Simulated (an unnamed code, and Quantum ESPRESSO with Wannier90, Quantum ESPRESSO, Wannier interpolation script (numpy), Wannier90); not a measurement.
# free-standing triangular Rh monolayer, spacing 2.74 A in the unnamed code and in Quantum ESPRESSO with Wannier90

The same cell of free-standing triangular Rh monolayer, spacing 2.74 A goes through two programs. Which numbers are robust?

Method: PBE, plane waves, spinors with spin–orbit coupling; Wannier interpolation, in the unnamed code, and Quantum ESPRESSO with Wannier90.

## Step 1: Starting point

The cell holds 1 atom: 1 Rh. Cell: a = 2.740 Å, b = 2.740 Å, c = 14.000 Å, α = 90.0°, β = 90.0°, γ = 120.0°. model lattice. Vacuum lies along c.

 

## Step 2: Self-consistent run, the unnamed code

Without spin–orbit coupling the anomalous Hall conductivity of a collinear magnet vanishes, so the run uses two-component states. It also sets the energy scale for the windows of the Wannier step. With the coupling on, the direction of the moments lowers the symmetry and decides which components may be finite. A path through the zone is solved too, as a test for the model.

Starting order: parallel moments, majority spin along (0.00, 0.00, 1.00).

File input.yaml:

```yaml
crystal:
  lattice:
    - [2.74, 0.0, 0.0]
    - [-1.37, 2.37291, 0.0]
    - [0.0, 0.0, 14.0]
  atoms:
    - { symbol: Rh, position: [0.0, 0.0, 0.5], spin: 1.0, spin_axis: [0.0, 0.0, 1.0] }
kpoints:
  mp_grid: { grid: [9, 9, 1] }
  band_path:
    path:
      - [0.0, 0.0, 0.0]
      - [0.4999999689, 4.15e-08, 0.0]
      - [0.3333333126, 0.3333333955, 0.0]
      - [0.0, 0.0, 0.0]
    npoints: 15
scf:
  occupations: { method: fermi_dirac, width: 0.05 }
  n_extra_bands: 11
  max_iter: 120
hamiltonian:
  xc: pbe
  pseudopotentials: { kind: nc_fr }
magnetization:
  noncollinear: true
  spin_orbit: true
basis:
  ecutwfc: 960.0
output:
  write_bands: true
  eigenvalues: true
checkpoint:
  write: ck
```

Started as:

```
$ dft run input.yaml --threads 2 --pin off --max-ram 6144MiB --backend cpu --events-out ev --progress --plain --runs-dir out
```

Numbers of over 12 decimals in the logs are rounded to 6 here.

Log:

```text
Warning: basis.ecutwfc = 960 eV is below the records' recommended 1197.300995 eV, and the density's cutoff is lower with it unless basis.ecutrho_ratio is high enough to keep the records' density cutoff: compare with a run at a higher cutoff
scf.n_extra_bands = 11 over 17 filled bands (N_el = 17.0): the run solves 28 bands
Engine: dft, aarch64-unknown-linux-gnu
Pseudopotentials: kind: nc_fr
[...]
k-point 0: bands = [... 13 lower, -2.9155, -2.5815, -2.4029, -1.5827, -1.4203, -0.5802, -0.3891, 0.2948, ... 7 higher]
  k-point 1: bands = [... 13 lower, -2.9982, -2.4090, -2.3329, -2.0642, -1.5531, -1.2942, -0.5452, 1.0728, ... 7 higher]
  k-point 2: bands = [... 13 lower, -2.5979, -2.3324, -2.1918, -1.8860, -1.6620, -1.5711, -0.7175, 2.5214, ... 7 higher]
  k-point 11: bands = [... 13 lower, -2.8696, -2.7214, -2.4922, -2.1436, -1.0618, 6.9637, 7.1082, 7.1222, ... 7 higher]
[key lines of the parts left out:]
SCF converged after 16 iterations
Magnetization: |M| = 1.1995 μB,  M = (-0.0000, -0.0000, +1.1995) μB
Free energy (F): -3189.524852 eV
Fermi energy:    -1.197538 eV
```

Wall time 42 s (2 threads of Arm Neoverse V2, shared host); peak memory 0.7 GiB; 82 s of CPU time.

This step gave:

```
Fermi energy  : -1.198 eV
magnetization : 1.200 μB
```

The run ends ferromagnetic, in the typed pattern.

The cutoff lies under the one recommended for these potentials, to save time; total energies need not be converged at it.

## Step 3: The Wannier set

The dense sums are done on a tight-binding model made from this coarse mesh. The frozen window covers the Fermi energy, where the model has to be best; the outer window reaches high to give the trial orbitals states to project on.

Trial orbitals: Rh 5s, Rh 5p and Rh 4d (18 spinor functions). The windows are counted from the Fermi energy of the run before: outer to 38.0 eV above it, frozen to 3.0 eV.

input.yaml, the sections that differ from step 2:

```yaml
kpoints:
  mp_grid: { grid: [9, 9, 1] }
checkpoint:
  read: ck
  post_process_only: true
output:
  wannier:
    kmesh: [6, 6, 1]
    projections:
      - { species: Rh, l: s, shell: 5 }
      - { species: Rh, l: p, shell: 5 }
      - { species: Rh, l: d, shell: 4 }
    seedname: w
    disentanglement:
      window: [-6.3, 36.8]
      frozen_window: [-6.3, 1.8]
      conv_tol: 1.0e-07
      mix: 1.0
    minimise: true
    conv_tol: 1.0e-05
    max_iter: 1500
    write_tb: true
    ahc: { kmesh: [18, 18, 1], sigma_tolerance_s_per_cm: 25.0 }
# crystal, scf, hamiltonian, magnetization, basis: as in step 2
```

Log:

```text
[...]
Rh: the file doesn't list 5p, so it is added from the neutral free atom
[...]
Crystal: 1 atoms, lattice volume = 91.025 Å³
Basis set: ecut = 960 eV, 6047 PW (Γ)
Bands: 28, of which v1, the nominal top of the filled ones, is band 17 counted from 1 (16 counted from 0)
Symmetry: 12 space group operations + 12 with time reversal
[...]
k-points: 12 of 81 (time reversal used)
[...]
k-point 2: bands = [... 13 lower, -2.5979, -2.3324, -2.1918, -1.8860, -1.6620, -1.5711, -0.7175, 2.5214, ... 7 higher]
  k-point 11: bands = [... 13 lower, -2.8696, -2.7214, -2.4922, -2.1436, -1.0618, 6.9637, 7.1082, 7.1222, ... 7 higher]
Wannier search: line search 1 of at most 1500: gauge-dependent spread (as the search counts it) 10.2831377 Å², largest recent change 2.8e0 Å² and fall left 1.1e-1 Å² against conv_tol 1.0e-5 Å², 0 stops escaped
[key lines of the parts left out:]
Magnetization: |M| = 1.1995 μB,  M = (+0.0000, +0.0000, +1.1995) μB
Free energy (F): -3189.524852 eV
Fermi energy:    -1.197538 eV
```

The job ended after 5.5 min (2 threads; peak memory 2 GiB).

This step gave:

| Property | Result |
| --- | --- |
| gauge-invariant spread | 16.00 Å² |
| total spread | 20.33 Å² |
| line searches of the spread | 75 |
| subspace iterations | 77 |
| mean miss of frozen states between mesh points | 0.01903 eV |

The run warns that some states missed the solver's threshold; the test on the path below shows whether that reached the model.

## Step 4: Interpolation on dense meshes

Now the model is summed over the zone. Several meshes show the convergence; the finer ones use the symmetry of the state to skip equivalent points.

A script picks the subspace from the projections, lowers the spread by a short descent, and takes spin and orbital operators from the orthonormalised projections. Pairs of states closer than 0.02 eV are damped in the spin and orbital sums (the key broadening serves the optics alone). Meshes are rounded to multiples of the Wannier mesh, and the results are averaged over the point group, which imposes its zeros and equalities. The tops of the windows are set anew from the energies on the Wannier mesh. The key l_leaves_out drops the listed p shells from the orbital operator. The cell holds 14.0 Å along the normal, vacuum included. Logs give S/cm of that cell; tables and results give the sheet's conductance, and components with a current or field along the normal have no meaning. The axis is that of the majority spin, which the programs print as a positive magnetization.

File berry.in:

```
seed = w
model = projections
fermi_energy = -1.19754
temperature = 300
threads = 2
electrons = 9
moments = 0.000 -0.000 1.005
meshes = 66 66 1  150 150 1  222 222 1
reduce_mesh = true
outer_window = -6.3 36.31
frozen_window = -6.3 1.80
subspace_iterations = 15
spread_steps = 150
start = atomic
l_leaves_out = 2  # p shells of the metals
broadening = 0.1
plane = -0.5 -0.5 -0.0  1 0 0  0 1 0
plane_points = 61
node_window = 0.2
node_mesh = 14
tight_binding_limit = true
bands_file = bands.tsv
path = 0 0 0  0.49999997 4.15e-08 0  0.33333331 0.3333334 0  0 0 0
check_window = 1.5
```

Started as:

```
$ python berry.py berry.in
```

Log:

```text
Wannier interpolation of Berry-phase quantities

 bands 126, functions 18, k-points 36 (6 6 1), neighbours 8
 states in the outer window: 88 to 117; frozen: 10 to 14
 subspace: Omega_I = 15.6391 A^2 after 15 iterations; least singular value of the projections 5.58e-02; spread descent 150 steps; share on the trial orbitals 0.9373
 total spread 20.2477 A^2
   n      centre (A)                     spread (A^2)
   1    0.0312   -0.0048    7.9033     1.3837
   2   -0.3420    0.3563    7.5728     1.2432
   3   -0.0050   -0.0032    6.0601     1.4038
   4   -0.3896    0.3249    6.4310     1.2495
   5   -0.5696    0.0690    7.1102     1.2965
   6    0.4935    0.1097    7.5496     1.2463
[...]
sums are averaged over 24 operations of the point group (12 with time reversal)
 Fermi level of the model for 9 electrons at 300 K: -1.2134 eV (-16 meV from the typed one)

 bands on the path within 1.5 eV of the Fermi level: miss against the run's own, r.m.s. 16.3 meV, largest 114 meV (520 levels)
 model ready after 5 s

 anomalous Hall conductivity at the Fermi level (S/cm)
   mesh            T = 0: yz          zx          xy    |  T: yz          zx          xy       seconds   points summed
   66   66    1          0.0         0.0      -115.2  |         0.0         0.0      -124.2       1.2      4356
  150  150    1          0.0         0.0      -177.9  |         0.0         0.0      -109.1       0.7      2340
  222  222    1          0.0         0.0      -117.9  |         0.0         0.0      -106.4       1.4      4788
 mesh 66 66 1: spin Hall z:xy x:yz y:zx     242.7       0.2       8.1; orbital     704.3    -273.3    -220.8; Nernst   0.000   0.000  -1.410
 mesh 150 150 1: spin Hall z:xy x:yz y:zx     239.0       0.2       7.3; orbital     700.4    -273.3    -221.4; Nernst   0.000   0.000  -1.151
 mesh 222 222 1: spin Hall z:xy x:yz y:zx     238.5       0.2       7.3; orbital     700.7    -273.3    -221.2; Nernst   0.000   0.000  -1.118
 without the off-diagonal position elements, mesh 150 150 1, at T:         0.0         0.0      -117.2
 largest part removed by the averaging on the shifted mesh 66 66 1 (noise of model and mesh): ahc 0, shc 9, ohc 96

 at the Fermi level, T = 300 K: states below 9.000, density of states 2.326 /eV a cell
 anomalous Nernst conductivity yz zx xy (A/(m K)):     0.000     0.000    -1.118
 plasma energies xx yy zz (eV):    4.406    4.406    0.000
 spin moment of the model (muB):    0.000    0.000    1.287
 orbital moment about the atoms (muB):   0.0000   0.0000   0.0929
 spin Hall conductivity ((hbar/e) S/cm); rows current, columns field
   x         0.0        0.0        0.0
             0.0        0.0        0.2
             0.0       -7.3        0.0
   y         0.0        0.0       -0.2
             0.0        0.0        0.0
             7.3        0.0        0.0
   z         0.0      238.5        0.0
          -238.5        0.0        0.0
             0.0        0.0        0.0
 orbital (atom-centred) Hall conductivity ((hbar/e) S/cm); rows current, columns field
   x         0.0        0.0        0.0
             0.0        0.0     -273.3
             0.0      221.2        0.0
   y         0.0        0.0      273.3
             0.0        0.0        0.0
          -221.2        0.0        0.0
   z         0.0      700.7        0.0
          -700.7        0.0        0.0
             0.0        0.0        0.0
[...]
curvature map on 61 x 61 points: largest |Omega| x y z (A^2)        1.5        1.5      243.7

 touching points of neighbouring bands within 0.2 eV: 3 found (0 s; the search isn't exhaustive)
    k (fractional)              lower band  E-EF (eV)  Chern number
   0.4829  -0.4448   0.0000        7       0.120 line or unresolved
   0.4903  -0.3835   0.0000        8       0.006 line or unresolved
  -0.3195   0.2829   0.0000        9      -0.048 line or unresolved

 done after 10 s
```

Elapsed: 11 s, on 2 threads; peak memory 0.38 GiB.

The model follows the run's bands within 1.5 eV of the Fermi energy to 16 meV r.m.s. and 114 meV at worst, inside the 50 and 400 meV that were set as limits.

On the meshes from coarse to fine the Hall conductance at 300 K reads -0.449, -0.394 and -0.385 e²/h. The last step changes it by about 2 %.

On the meshes from coarse to fine the spin Hall component z:xy at 300 K reads 0.877, 0.864 and 0.862 (hbar/e) e²/h. The last step changes it by under 1 %, so at the Fermi energy the sum has settled for this model.

T = 300 K, mesh [222, 222, 1]. Table of anomalous Hall conductivity, xy by shift of the Fermi energy, zero at the neutral filling:

```tsv
shift of the Fermi energy (eV)	anomalous Hall conductivity, xy (e²/h)
-1.50	-1.05
-1.40	-1.01
-1.30	-0.545
-1.20	0.867
-1.10	0.572
-1.00	-0.985
-0.90	-1.80
-0.80	-2.17
-0.65	-2.41
-0.55	-1.36
-0.45	-0.269
-0.35	-0.56
-0.25	-0.85
-0.15	-0.849
-0.05	-0.594
0.00	-0.385
0.05	-0.023
0.15	0.793
0.25	-0.425
0.35	0.682
0.45	0.493
0.55	0.849
0.65	1.22
0.80	0.987
0.90	0.886
1.00	0.714
1.10	0.527
1.20	0.399
1.30	0.314
1.40	0.259
1.50	0.22
```

T = 300 K, mesh [222, 222, 1]. Table of spin Hall conductivity, z:xy by shift of the Fermi energy, zero at the neutral filling:

```tsv
shift of the Fermi energy (eV)	spin Hall conductivity, z:xy ((hbar/e) e²/h)
-1.50	-0.517
-1.35	-0.45
-1.20	-0.193
-1.05	0.148
-0.95	0.329
-0.80	0.111
-0.65	0.357
-0.50	0.962
-0.35	1.13
-0.20	0.827
-0.05	0.84
0.00	0.862
0.05	0.977
0.20	1.12
0.35	0.438
0.50	0.645
0.65	0.87
0.80	0.722
0.95	0.606
1.05	0.491
1.20	0.36
1.35	0.283
1.50	0.236
```

## Step 5: The state with spin–orbit coupling, Quantum ESPRESSO

The second program starts from the same cell and the same pattern of moments (typed as fractions of the valence charge, somewhat larger).

Starting order: parallel moments, majority spin along (0.00, 0.00, 1.00).

File scf.in:

```
&control
  calculation = 'scf', prefix = 'w', outdir = './tmp', pseudo_dir = './pseudo'
/
&system
  ibrav = 0, nat = 1, ntyp = 1
  ecutwfc = 75
  occupations = 'smearing', smearing = 'fd', degauss = 0.003675
  nbnd = 29
  noncolin = .true., lspinorb = .true.
  starting_magnetization(1) = 0.088, angle1(1) = 0.0000, angle2(1) = 0.0000
/
&electrons
  conv_thr = 1e-09, mixing_beta = 0.4, mixing_mode = 'plain', electron_maxstep = 100
/
CELL_PARAMETERS angstrom
 2.74000000 0.00000000 0.00000000
 -1.37000000 2.37291000 0.00000000
 0.00000000 0.00000000 14.00000000
ATOMIC_SPECIES
 Rh 1.0 Rh.upf
ATOMIC_POSITIONS crystal
 Rh 0.00000000 0.00000000 0.50000000
K_POINTS automatic
 9 9 1 0 0 0
```

Started as:

```
$ OMP_NUM_THREADS=1 mpirun -n 2 pw.x -nk 2 -in scf.in > scf.out
```

Log:

```text
[excerpt: banner, timings and solver notes left out]
Program PWSCF v.7.5 starts
     bravais-lattice index     =            0
     lattice parameter (alat)  =       5.1778  a.u.
     unit-cell volume          =     614.2660 (a.u.)^3
     number of atoms/cell      =            1
     number of atomic types    =            1
     number of electrons       =        17.00
     number of Kohn-Sham states=           29
[...]
Called by *egterg:
     Called by h_psi:
     General routines
     Parallel routines
=------------------------------------------------------------------------------=
   JOB DONE.
=------------------------------------------------------------------------------=
=------------------------------------------------------------------------------=
   JOB DONE.
=------------------------------------------------------------------------------=
[key lines of the parts left out:]
total magnetization       =    -0.00    -0.00     1.20 Bohr mag/cell
!    total energy              =    -234.42832011 Ry
the Fermi energy is    -1.1987 ev
convergence has been achieved in  14 iterations
```

This step gave:

```yaml
fermi_energy: -1.199 eV
magnetization: 0, 0, 1.2 μB
absolute_magnetization: 1.23 μB
```

The run ends ferromagnetic, in the typed pattern.

## Step 6: Non-self-consistent run

This interface needs every point of a uniform mesh, without symmetry, and many empty states for the outer window.

File nscf.in:

```
&control
  calculation = 'nscf', prefix = 'w', outdir = './tmp', pseudo_dir = './pseudo', verbosity = 'low'
/
&system
  ibrav = 0, nat = 1, ntyp = 1
  ecutwfc = 75
  occupations = 'smearing', smearing = 'fd', degauss = 0.003675
  nbnd = 89
  noncolin = .true., lspinorb = .true.
  starting_magnetization(1) = 0.088, angle1(1) = 0.0000, angle2(1) = 0.0000
  nosym = .true., noinv = .true.
/
&electrons
  conv_thr = 1e-09, mixing_beta = 0.4, mixing_mode = 'plain', electron_maxstep = 100, diago_full_acc = .true.
/
CELL_PARAMETERS angstrom
 2.74000000 0.00000000 0.00000000
 -1.37000000 2.37291000 0.00000000
 0.00000000 0.00000000 14.00000000
ATOMIC_SPECIES
 Rh 1.0 Rh.upf
ATOMIC_POSITIONS crystal
 Rh 0.00000000 0.00000000 0.50000000
K_POINTS crystal
36
 0.0000000000 0.0000000000 0.0000000000 0.02777778
 0.0000000000 0.1666666667 0.0000000000 0.02777778
 0.0000000000 0.3333333333 0.0000000000 0.02777778
 ... (the rest of the uniform mesh)
```

Started as:

```
$ OMP_NUM_THREADS=1 mpirun -n 2 pw.x -nk 2 -in nscf.in > nscf.out
```

Log:

```text
[excerpt: banner, timings and solver notes left out]
[banner, memory and clock lines left out]
     bravais-lattice index     =            0
     lattice parameter (alat)  =       5.1778  a.u.
     unit-cell volume          =     614.2660 (a.u.)^3
     number of atoms/cell      =            1
     number of atomic types    =            1
     number of electrons       =        17.00
     number of Kohn-Sham states=           89
     kinetic-energy cutoff     =      75.0000  Ry
     charge density cutoff     =     300.0000  Ry
[...]
22.3179  22.3915  22.7731  22.8169  23.2768  23.4139  23.5558  23.5831
    24.4920  24.5955  24.6631  24.7725  25.1228  25.2641  26.9413  27.2556
    28.0264  28.0549  28.1221  28.2343  29.1653  29.1791  29.7796  29.7809
    29.8903  29.9793  30.7644  30.9447  31.1257  31.2075  31.5956  31.6592
    31.7101
     the Fermi energy is    -1.1691 ev
     (compare with:    -1.1987 eV, computed in scf)
     XML data file, pseudopotentials, collected wavefunctions
```

## Step 7: The interface to Wannier90

Overlaps between neighbouring points give spreads and the position operator; the spin matrices serve the spin current.

File pw2wan.in:

```
&inputpp
  outdir = './tmp', prefix = 'w', seedname = 'w'
  write_mmn = .true., write_amn = .true., write_spn = .true., spn_formatted = .true.
/
```

Started as:

```
$ OMP_NUM_THREADS=1 mpirun -n 2 pw2wannier90.x -in pw2wan.in > pw2wannier90.out
```

Log:

```text
[excerpt: banner, timings and solver notes left out]
[banner, memory and clock lines left out]
     Reading nscf_save data
     ./tmp/w.save/
     IMPORTANT: XC functional enforced from input :
     Exchange-correlation= PBE
                           (   1   4   3   4   0   0   0)
     Any further DFT definition will be discarded
     Please, verify this is what you really want
     Reading collected, re-writing distributed wavefunctions
      Spin CASE ( non-collinear )
  Wannier mode is: standalone
  -----------------
  *** Reading nnkp
  -----------------
[...]
0.000000    0.000000    2.554745  1  1  1    1.000000
[... cut ...]
  *** Compute  A projections
  Number of local k points =       36
  AMN calculated
  ---------------
  *** Compute  M
  ---------------
  Number of local k points =       36
  MMN calculated
  ------------------
  *** Compute  Spin
  ------------------
  Number of local k points =       36
  SPIN calculated
  *** Orbital terms are not computed
  *** SHC terms are not computed
  ----------------
  *** Write bands
  ----------------
  *** Plot info is not printed
  *** Parity info is not printed
  ------------
  *** Stop pp
  ------------
     Internal routines:
     Internal routines:
```

Hardware: 2 MPI ranks.

[end of part 1 of 2]

[Logs and program files are shortened in this print: banners, set-up blocks, solver, clock and traceback lines can be left out without a mark of their own.]

[Logs are printed without paths, hosts, clocks, repeated set-up lines and the standing remarks that a program may print on its own settings, such as how far it seeks lower states.]

[Hosts, paths, dates, database ids (printed as entryN), source tags and the programs' standing remarks are cut or masked in the printed files.]

[Where a cell is said to come from a database of computed structures, the database is the Materials Project.]

[Lattice constants of own cells that a recipe calls measured were typed without a cited source.]
